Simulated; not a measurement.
## Pd(111) / 1 layer Ru(0001) / Pd(111): resistance against film thickness

Aim: what a thin film of another metal adds to the resistance, first Pd(111) / 1 layer Ru(0001) / Pd(111).

Calculated with an electronic-structure code; plane-wave DFT, PBEsol, PAW files; ballistic transport by layer matching (Landauer), zero bias; PAW set soft_1.

### 1. Starting point

The cell holds 9 atoms: 8 Pd and 1 Ru. Cell: a = 2.751 Å, b = 2.751 Å, c = 20.038 Å, α = 90.0°, β = 90.0°, γ = 120.0°. It derives from Pd and Ru. Regions: lead, 8 atoms (8 Pd); films, 1 atom (1 Ru). The structure is stacked along c, and the current runs across the ab planes.

### 2. With 1 layer

The film is laid into the lead at the lead's in-plane lattice, and the cell closes on the lead's own image. The mesh across the current, 30×30, is finer than the density's, because channels open and close sharply across the zone. Energies from -1 to 1 eV in steps of 0.036 eV cover the slope of the Fermi function at 300 K, so the program can form a conductance.

input.yaml

```yaml
crystal:
  lattice:
    - [2.7505039575, 0.0, 0.0]
    - [-1.3752519787, 2.3820063004, 0.0]
    - [0.0, 0.0, 20.0381384239]
  atoms:
    - { symbol: Pd, position: [0.0, 0.0, 0.0560375677] }
    - { symbol: Pd, position: [0.3333333333, 0.6666666667, 0.1681127031] }
    - { symbol: Pd, position: [0.6666666667, 0.3333333333, 0.2801878385] }
    - { symbol: Pd, position: [0.0, 0.0, 0.3922629739] }
    - { symbol: Ru, position: [0.3333333333, 0.6666666667, 0.5] }
    - { symbol: Pd, position: [0.6666666667, 0.3333333333, 0.6077370261] }
    - { symbol: Pd, position: [0.0, 0.0, 0.7198121615] }
    - { symbol: Pd, position: [0.3333333333, 0.6666666667, 0.8318872969] }
    - { symbol: Pd, position: [0.6666666667, 0.3333333333, 0.9439624323] }
kpoints:
  mp_grid: { grid: [16, 16, 2] }
hamiltonian:
  xc: pbesol
  pseudopotentials: { kind: paw, paw: { folder: soft_1 }, xc_functional: pbe }
scf:
  occupations: { method: fermi_dirac, width: 0.1 }
output:
  transmission: { leads: [[0, 1]], kmesh: [30, 30], e_range: [-1.0, 1.0], de: 0.036 }
  write_potential: true
  write_density: true
  volumetric_format: npy
  elf: true
```

Run with:

```
$ dft run input.yaml --threads 4 --pin off --max-ram 8192MiB --backend cpu --events-out ev --progress --plain --runs-dir out
```

Numbers of over 12 decimals in the logs are rounded to 6 here.

The log of the run:

```text
Engine: dft, x86_64-unknown-linux-gnu
Pseudopotentials: kind: paw
Pseudopotential: Pd, paw, valence charge 18, recommended cutoff 420 eV (normal), soft_1/Pd.paw
Pseudopotential: Ru, paw, valence charge 16, recommended cutoff 420 eV (normal), soft_1/Ru.paw
Functional definition: PBEsol
  exchange = pbesol_x
  correlation = pbesol_c
Crystal: 9 atoms, lattice volume = 131.284 Å³
Basis set: ecut = 420 eV, 2593 PW (Γ)
Bands: 96, of which v1, the nominal top of the filled ones, is band 80 counted from 1 (79 counted from 0)
Symmetry: 12 space group operations
Space group: P-3m1 (ITA 164), of the structure as read, at distance tolerance 5.1e-5 Å
k-points: 60 of 512
Non-local potential: Pd, projectors of the file, l = 0: 2, l = 1: 2, l = 2: 2, l = 3: 1
Non-local potential: Ru, projectors of the file, l = 0: 3, l = 1: 2, l = 2: 2, l = 3: 1
PAW form: soft (Blöchl's): semilocal exchange-correlation on the pseudo side does not see the compensation charge
PAW frozen core: Pd, regenerated for the run's functional, and the local potential with it (the file was generated under x = pbe(κ = 0.804, μ = 0.219515), c = pbe(β = 0.066725))
PAW frozen core: Ru, regenerated for the run's functional, and the local potential with it (the file was generated under x = pbe(κ = 0.804, μ = 0.219515), c = pbe(β = 0.066725))
PAW one-centre angular grid: Pd, 590 points (default); XC on 64 Gauss nodes
PAW one-centre angular grid: Ru, 590 points (default); XC on 64 Gauss nodes
Initial density: superposition of atomic densities (chi_scale 0.1, normalization cell)
Initial wavefunctions: pseudopotential atomic-orbital guess
Functional: x = pbesol(κ = 0.804, μ = 0.123457), c = pbesol(β = 0.046)
SCF iter   1: F=—  HF=-61084.912102 eV  |F-HF|=—  |Δ(HF+E_count)|=         —  Δρ=2.20e-1  dr2=3.83e2  ethr=3.10e-3  ⟨swp⟩=5.6  Hψ=21763  notcnv=0  defer=57
preconditioner: auto → Kerker (q_TF=auto, 2.820 Å⁻¹)  [metal: Δε(μ)=0.002 eV  Ē_g=7.922 eV  σ=0.100 eV  W_gap=0.00  n_scr=58 (ndim 8)  ℏωp=30.4 eV  f_vac=0.000  D(μ)=15.55/eV (n_scr^D=208)]
SCF iter   2: F=—  HF=-61072.658684 eV  |F-HF|=—  |Δ(HF+E_count)|=    1.23e1  Δρ=8.13e-2  dr2=2.74e1  ethr=3.10e-3  ⟨swp⟩=2.4  Hψ=11616  notcnv=0  defer=214
SCF iter   3: F=—  HF=-61070.287929 eV  |F-HF|=—  |Δ(HF+E_count)|=    2.37e0  Δρ=3.03e-2  dr2=1.40e0  ethr=3.10e-3  ⟨swp⟩=2.1  Hψ=10150  notcnv=0  defer=247
SCF iter   4: F=—  HF=-61070.122027 eV  |F-HF|=—  |Δ(HF+E_count)|=   1.66e-1  Δρ=9.22e-3  dr2=5.80e-1  ethr=8.77e-4  ⟨swp⟩=2.1  Hψ=8915  notcnv=0  defer=262
SCF iter   5: F=—  HF=-61070.104338 eV  |F-HF|=—  |Δ(HF+E_count)|=   1.77e-2  Δρ=2.25e-3  dr2=5.04e-2  ethr=3.63e-4  ⟨swp⟩=1.0  Hψ=5577  notcnv=0  defer=262
SCF iter   6: F=—  HF=-61070.102765 eV  |F-HF|=—  |Δ(HF+E_count)|=   1.57e-3  Δρ=5.80e-4  dr2=5.79e-4  ethr=3.15e-5  ⟨swp⟩=1.0  Hψ=5539  notcnv=0  defer=262
SCF iter   7: F=—  HF=-61070.102751 eV  |F-HF|=—  |Δ(HF+E_count)|=   1.37e-5  Δρ=1.96e-4  dr2=1.48e-4  ethr=3.62e-7  ⟨swp⟩=2.0  Hψ=7310  notcnv=0  defer=262
SCF iter   8: F=—  HF=-61070.102741 eV  |F-HF|=—  |Δ(HF+E_count)|=   1.02e-5  Δρ=4.12e-5  dr2=6.84e-6  ethr=9.23e-8  ⟨swp⟩=1.0  Hψ=5494  notcnv=0  defer=262
SCF iter   9: F=—  HF=-61070.102736 eV  |F-HF|=—  |Δ(HF+E_count)|=   4.46e-6  Δρ=1.11e-5  dr2=5.08e-7  ethr=4.28e-9  ⟨swp⟩=1.1  Hψ=5973  notcnv=0  defer=262
SCF iter  10: F=—  HF=-61070.102736 eV  |F-HF|=—  |Δ(HF+E_count)|=   3.80e-8  Δρ=4.79e-6  dr2=1.35e-7  ethr=6.25e-11  ⟨swp⟩=9.2  Hψ=15856  notcnv=0
SCF iter  11: F=-61070.102736 eV  HF=-61070.102736 eV  |F-HF|=6.11e-9  |Δ(HF+E_count)|=   6.36e-9  Δρ=1.03e-6  dr2=6.61e-9  ethr=6.25e-11  ⟨swp⟩=2.0  Hψ=10095  notcnv=0
SCF 1 converged in 11 iterations: F = -61070.102736 eV  dr2 = 6.61e-9
  greatest PAW one-centre occupation: 1.000 electrons in one spin orbital (limit 2), on the Ru atom at site 4 (counted from 0), in its partial waves of l = 0
transmission: 301 of 3003 steps passed
transmission: 601 of 3003 steps passed
[...]
transmission: 3003 of 3003 steps passed
SCF converged after 11 iterations
Free energy (F): -61070.102736 eV
Harris-Foulkes:  -61070.102736 eV  (|F-HF|=6.11e-9)
Internal energy: -61069.626085 eV  (E = F + TS)
E sigma→0 (E₀):  -61069.864411 eV
Entropy (-TS):   -0.476651 eV (-52.961 meV/atom)
Fermi energy:    20.012736 eV
--- Per-component energies (eV) ---
  E_band       = -1188.646919
  E_kinetic    = 4043.105507
  E_local      = -15931.604141  (includes V_loc(G=0)·N_el)
  E_nonlocal   = 3393.998032
  E_hartree    = 6307.175456
  E_xc         = -1271.163305
  E_vxc        = -1613.314454  (∫ρ·V_xc dr)
  E_paw        = -33398.900630  (= ΣΔE_a)
  E_vpaw       = -3695.186548  (= ΣTr[D̂ρ^β])
  E_aug_tail   = 0.002415  (compensation charges beyond the density's cutoff)
  E_ewald      = -24214.912919
  E_core_change = 2.673498  (= ΣΔE_core)
  E_smearing   = -0.476651  (= −TS)
  E_closure    = -0.000000  (closes the sum)
  Σ components = -61070.102736   (vs F -61070.102736, Δ=0.00e0)
--- Band table (eV; the first three rows and the last of 60) ---
  k-point 0: bands = [... 76 lower, 18.7632, 18.7632, 18.9580, 18.9580, 19.2363, 19.2363, 19.5364, 19.5364, ... 12 higher]
  k-point 1: bands = [... 76 lower, 18.8594, 18.9000, 18.9000, 19.1849, 19.1849, 19.2913, 19.3142, 19.6014, ... 12 higher]
  k-point 2: bands = [... 76 lower, 18.8601, 18.8980, 18.9615, 19.0047, 19.1526, 19.2058, 19.3350, 19.5911, ... 12 higher]
  k-point 59: bands = [... 76 lower, 19.7390, 19.8109, 19.8694, 19.9845, 20.6047, 24.9803, 25.0525, 25.5344, ... 12 higher]
--- Transmission ---
  basis      : 55 plane waves across, 33 finite elements along
  points     : 91, standing for a mesh of 30 x 30
  filling    : by the input's occupations and mesh, since the crystals that have channels conduct as metals do. If one of these is a semiconductor, that mesh has misplaced its level
  energies   : 56 from -1.000000 to 0.980000 eV about the Fermi level, 0.036000 eV apart; the leads are filled to 0.000000 eV, and channels, transmission and decay are at 0.008000 eV
  crystal 0  : Pd1, at the sites [0, 1], period 2.2458 Å, over 17.97 Å; its Hamiltonian steps by up to 4.9 meV
    offset         : up to 0.0000 Å between an atom of the period and one for which it stands
    filled         : 28.4 meV over the level at which it is neutral
    channels       : 1.321111e0 a spin
    conductance    : 1.6320e15 S/m² at 300 K; may be off by some 0.0 % by where its bands' edges are placed, 3.0 % from the k-mesh, 8.5 % from the distance to neutral
    slowest decay  : 0.1083 /Å at (0.3667, 0.2667)
  junction   : crystal 0 to crystal 0, 0.70 to 18.49 Å
    transmission   : 6.836199e-1 a spin
    conductance    : 8.2928e14 S/m² at 300 K (8.3773e14 on every other point, 8.2953e14 on every other energy)
    error estimate : 0.0 % from the energy spacing and 0.3 % from band edges of the leads and from resonances (wavevectors taken as independent; lower de), 4.1 % from the k-mesh, 8.6 % from the steps of its leads' Hamiltonians or their offsets (lay more layers), 7.6 % from the distance to neutral
    resistance     : 5.9315e-4 Ω µm² beyond half of each lead's own
```

Run time: 97 s. Hardware: 4 threads of AMD EPYC 9B14 (Zen 4), shared host; peak memory 0.9 GiB; 5 min of CPU time.

Reading the cycles: dr2 is the Hartree energy of the density residual (eV), the measure of convergence; HF is the Harris–Foulkes estimate of the energy, which meets the free energy F at convergence.

Numbers from this step:

* free energy: -61070.1027 eV
* energy at zero smearing: -61069.8644 eV
* Fermi energy: 20.01 eV
* cell area: 6.552 Å²
* step of the lead's potential: 4.9 meV
* ballistic conductance of the lead: 1.63e15 S/m²
* estimated errors of the lead's conductance: 0, 3, 8.5 % (band edges, k-mesh, distance from neutral)
* lead conductance per cell: 1.380 G₀
* conductance of the junction: 8.29e14 S/m²
* junction conductance per cell: 0.7012 G₀
* estimated errors of the junction's conductance: 0, 0.3, 4.1, 8.6, 7.6 % (energy step, band edges, k-mesh, leads' steps, distance from neutral)
* area resistance that the stack adds (contact term taken off, spin by spin): 0.5931 fΩ m²

Per spin. Transmission, zone mean against energy, zero at the Fermi level:

```tsv
energy (eV)	transmission, zone mean
-1.000	1.02
-0.964	1.02
-0.892	0.991
-0.856	0.985
-0.784	0.984
-0.748	0.953
-0.676	0.964
-0.640	0.990
-0.568	0.992
-0.532	1.00
-0.460	0.991
-0.424	0.979
-0.388	1.01
-0.352	1.01
-0.316	1.00
-0.244	0.952
-0.208	0.945
-0.136	0.954
-0.100	0.891
-0.028	0.731
0.008	0.684
0.080	0.574
0.116	0.549
0.188	0.488
0.224	0.463
0.296	0.358
0.332	0.363
0.404	0.388
0.440	0.401
0.512	0.469
0.548	0.509
0.620	0.512
0.656	0.513
0.728	0.528
0.764	0.536
0.836	0.543
0.872	0.554
0.944	0.553
0.980	0.556
```

Per spin. The open channels, zone mean, lead by energy, zero at the Fermi level:

```tsv
energy (eV)	open channels, zone mean, lead
-1.000	1.76
-0.964	1.8
-0.892	1.79
-0.856	1.77
-0.784	1.78
-0.748	1.74
-0.676	1.73
-0.640	1.8
-0.568	1.82
-0.532	1.8
-0.460	1.91
-0.424	1.84
-0.352	1.89
-0.316	1.91
-0.244	1.9
-0.208	1.96
-0.136	2
-0.100	1.76
-0.028	1.43
0.008	1.32
0.080	1.08
0.116	0.968
0.188	0.788
0.224	0.754
0.296	0.508
0.332	0.508
0.404	0.521
0.440	0.521
0.512	0.548
0.548	0.561
0.620	0.554
0.656	0.554
0.728	0.588
0.764	0.588
0.836	0.588
0.872	0.603
0.944	0.603
0.980	0.63
```

Transmission over k1 and k2. At 0.0080 eV from the Fermi level.

Ten even steps from '_' (0.00) to '@' (1.34), each cell a mean:
```
::++**..--++--######--++--..==++::++####++====++++==--####**
++----====..................--##::::####**..::****++..--####
**--..**##==******----++****++##++::==**++..........__..::++
%%++::..**######**++--==**######++--::++**##==**::____**==++
@@##::..######%%##**====++**##%%####==..--@@##++**--__****==
@@@@::..******######**++++**######******..--%%@@++==..::--++
@@##::..==++--##******++==++********++====::::**##**::----++
**++::..**++::**++++++++======++++++++==::++++..::****####**
**--::..##**==**++========::::--======++**++****::::--++**##
::--..--**######**++++==--......::--==++**########--==__====
--++++##**####%%##****++--....++..::==++****##%%######++**==
::--++__++==########**++==--........--==++****######++++__==
++**++==--..==##**++**++====----::::--====++++**++####..::::
**######**++::::**++--++++++++++==--==++++++++**::++##..::++
%%++====--****==..--==--********++====++********--====..::++
@@++::....==##@@**..::******####****++++****####++****..::@@
@@==++++__++**++@@%%::::**####%%####**++****##%%######..::%%
@@++++**____==**==%%++--..++**####**++----++**######**..::++
**++::--______::::::++**--..**##++####**====######****==::==
**##**::..++**++::..**##**::..##++..................++**..::
::**####--==++++==--++####==--**::..--==--++++++--==--__**++
----==##****%%%%%%%%****##==..==::::******@@@@@@%%##**++==::
```
Columns: k1 (b1) from -0.5 to 0.467; rows upwards: k2 (b2) from -0.5 to 0.467.

Open channels over k1 and k2. At 0.0080 eV from the Fermi level.

Ten even steps from '0' (0.00) to '9' (3.00), each cell a mean:
```
566334498844435663333453534333
344554443344435643333633334533
333668533333359663333630000353
436386643333336684543443100334
876344665333336664345883320334
993333366333333663333499633335
574333333543333633333338535553
336333333343333433333334533333
335343333333333333333333453333
443484443333333333333344664344
665676665553333333335566676566
555358655333333333333335559535
333335433333333333333333334353
333333533333333333333333333363
434443473333333633335433333355
854443697333335633333455333339
943302349853336663333366633369
553300135535457663333335667363
335300013533437685333333687543
333533333633334663444333446644
433353434533336643555668553366
653333689533336663333799533346
```
Columns: k1 (b1) from -0.5 to 0.467; rows upwards: k2 (b2) from -0.5 to 0.467.

Valence density in the ca plane at fractional y = 0.667, with atoms of Pd and Ru within 0.2 Å of it. It is the smooth field of the valence electrons, not physical close to the nuclei.

Ten steps, logarithmic in the rise over the least value, from '0' (0 e/Å³) to '9' (14 e/Å³), each cell a mean:
```
55421112111245421245431122211245421245421112
55421112111245421245431122211245421245421112
33211245421234321134321245421234311134321235
22112578741122110012212467742122110012111368
11113699852111000001112689862111000001112589
11113799852111000001112689862111000001112589
22112588741112100012212478752112100012111478
34211345421133311134321245421233311134321245
```
Columns run along c (16.0 Å, from fractional 0.05 to 0.85 of the cell), rows up along a (2.8 Å). Atoms in or near the plane, at fractional coordinates: Pd at (0.17, 0.33), Ru at (0.50, 0.33), Pd at (0.83, 0.33).

ELF in the ca plane at fractional y = 0.667, with atoms of Pd and Ru within 0.2 Å of it. It is the smooth field of the valence electrons, not physical close to the nuclei.

Ten even steps from '0' (0.16) to '9' (0.60), each cell a mean:
```
45310011000145410135421222221245310135420001
45310011000145410135421222221245310135420001
33200134310123210023211135311123200123210134
11001455630011100001111389841111100001000365
01112531441111000001111698972111000001111441
01112531441111000001111698972111000001111441
11101554531001000001111489841111000001111354
33200244310023210023211145411123200123210134
```
Columns run along c (16.0 Å, from fractional 0.05 to 0.85 of the cell), rows up along a (2.8 Å). Atoms in or near the plane, at fractional coordinates: Pd at (0.17, 0.33), Ru at (0.50, 0.33), Pd at (0.83, 0.33).

Electrostatic potential energy in the ca plane at fractional y = 0.667, with atoms of Pd and Ru within 0.2 Å of it. With pseudopotentials it is smooth inside the atoms' cores, unlike the true potential.

Values in eV, 5 rows by 16 columns, each cell a mean:
```
 -1  20  20  21   5  10  10   4  20  18  17  -1  17   0  16  20
  9  20   6  17  11  15  15  11  14   2  17   8  20   9  18   9
 20  15 -33   1  21  22  22  20  -9 -43  14  20  23  21  20 -24
 21  13 -41  -3  22  23  22  21 -14 -48  13  21  23  22  20 -31
 13  19  -6  13  16  18  18  14   8 -14  17  14  21  13  19  -1
```
Columns run along c (16.0 Å, from fractional 0.05 to 0.85 of the cell; values clipped at the 3rd and 97th percentile), rows up along a (2.8 Å). Atoms in or near the plane, at fractional coordinates: Pd at (0.17, 0.33), Ru at (0.50, 0.33), Pd at (0.83, 0.33).

The lead's potential steps by 4.9 meV from period to period, small in itself. The program estimates the junction's conductance to 4.1 % from the k-mesh, 7.6 % from the leads' distance from neutral and 8.6 % from their steps.

By hand: 1/G − 1/G_lead = 1/0.8293 − 1/1.632 = 0.593 fΩ m² with G in 10¹⁵ S/m².

### 3. With 3 layers, k-mesh 16×16×1, film layers 3

The stack now holds 3 film layers; the k-mesh follows the cell, and the energies span -0.27 to 0.27 eV.

System of this step: Pd(111) / 3 layers Ru(0001) / Pd(111). The cell holds 11 atoms: 8 Pd and 3 Ru. Its edges and angles: a = 2.751 Å, b = 2.751 Å, c = 24.182 Å, α = 90.0°, β = 90.0°, γ = 120.0°. It derives from Pd and Ru. Regions: lead, 8 atoms (8 Pd); films, 3 atoms (3 Ru). The structure is stacked along c, and the current runs across the ab planes.

input.yaml

```yaml
crystal:
  lattice:
    - [2.7505039575, 0.0, 0.0]
    - [-1.3752519787, 2.3820063004, 0.0]
    - [0.0, 0.0, 24.1819820383]
  atoms:
    - { symbol: Pd, position: [0.0, 0.0, 0.0464349257] }
    - { symbol: Pd, position: [0.3333333333, 0.6666666667, 0.139304777] }
    - { symbol: Pd, position: [0.6666666667, 0.3333333333, 0.2321746284] }
    - { symbol: Pd, position: [0.0, 0.0, 0.3250444797] }
    - { symbol: Ru, position: [0.3333333333, 0.6666666667, 0.4143196036] }
    - { symbol: Ru, position: [0.6666666667, 0.3333333333, 0.5] }
    - { symbol: Ru, position: [0.3333333333, 0.6666666667, 0.5856803964] }
    - { symbol: Pd, position: [0.6666666667, 0.3333333333, 0.6749555203] }
    - { symbol: Pd, position: [0.0, 0.0, 0.7678253716] }
    - { symbol: Pd, position: [0.3333333333, 0.6666666667, 0.860695223] }
    - { symbol: Pd, position: [0.6666666667, 0.3333333333, 0.9535650743] }
kpoints:
  mp_grid: { grid: [16, 16, 1] }
hamiltonian:
  xc: pbesol
  pseudopotentials: { kind: paw, paw: { folder: soft_1 }, xc_functional: pbe }
scf:
  occupations: { method: fermi_dirac, width: 0.1 }
output:
  transmission:
    leads: [[0, 1]]
    kmesh: [30, 30]
    e_range: [-0.27, 0.27]
    de: 0.036
  write_potential: true
  write_density: true
  volumetric_format: npy
```

The log of the run:

```text
[...]
Crystal: 11 atoms, lattice volume = 158.434 Å³
Basis set: ecut = 420 eV, 3111 PW (Γ)
Bands: 116, of which v1, the nominal top of the filled ones, is band 96 counted from 1 (95 counted from 0)
Symmetry: 6 space group operations
[...]
k-points: 30 of 256 (time reversal used)
[...]
--- Transmission ---
  basis      : 55 plane waves across, 40 finite elements along
  points     : 91, standing for a mesh of 30 x 30
[...]
filled         : 31.2 meV over the level at which it is neutral
    channels       : 1.261111e0 a spin
[...]
slowest decay  : 0.1233 /Å at (0.3667, 0.2667)
  junction   : crystal 0 to crystal 0, 0.70 to 22.63 Å
    transmission   : 4.402927e-1 a spin
[...]
resistance     : 1.1405e-3 Ω µm² beyond half of each lead's own
[key lines of the parts left out:]
SCF converged after 11 iterations
Free energy (F): -72703.323004 eV
Fermi energy:    20.550563 eV
```

Elapsed: 60 s, on 4 threads; peak memory 0.94 GiB; 3.4 min of CPU time.

Numbers from this step:

```yaml
free_energy: -72703.3230 eV
energy_at_zero_smearing: -72703.0595 eV
fermi_energy: 20.55 eV
step_of_the_lead_s_potential: 6.9 meV
ballistic_conductance_of_the_lead: 1.62e15 S/m²
estimated_errors_of_the_lead_s_conductance: 0, 3, 9.4 % (band edges, k-mesh, distance from neutral)
lead_conductance_per_cell: 1.367 G₀
conductance_of_the_junction: 5.69e14 S/m²
junction_conductance_per_cell: 0.4807 G₀
estimated_errors_of_the_junction_s_conductance: 0.1, 4, 4.4, 10.7, 6.4 % (energy step, band edges, k-mesh, leads' steps, distance from neutral)
area_resistance_that_the_stack_adds_contact_term_taken_off_spin_by_spin: 1.141 fΩ m²
```

Per spin. The transmission, zone mean by energy, zero at the Fermi level:

```tsv
energy (eV)	transmission, zone mean
-0.270	0.750
-0.234	0.766
-0.198	0.718
-0.162	0.674
-0.126	0.634
-0.090	0.559
-0.054	0.522
-0.018	0.524
0.018	0.440
0.054	0.428
0.090	0.394
0.126	0.361
0.162	0.334
0.198	0.329
0.234	0.301
0.270	0.309
```

The conductance of the junction is 5.7e14 S/m², 31 % under the 8.3e14 S/m² of the last finished run.

(Part 1 of 2 ends here.)

[Logs are printed without paths, hosts, clocks, repeated set-up lines and the standing remarks that a program may print on its own settings, such as how far it seeks lower states.]

[Hosts, paths, dates, database ids (printed as entryN), source tags and the programs' standing remarks are cut or masked in the printed files.]
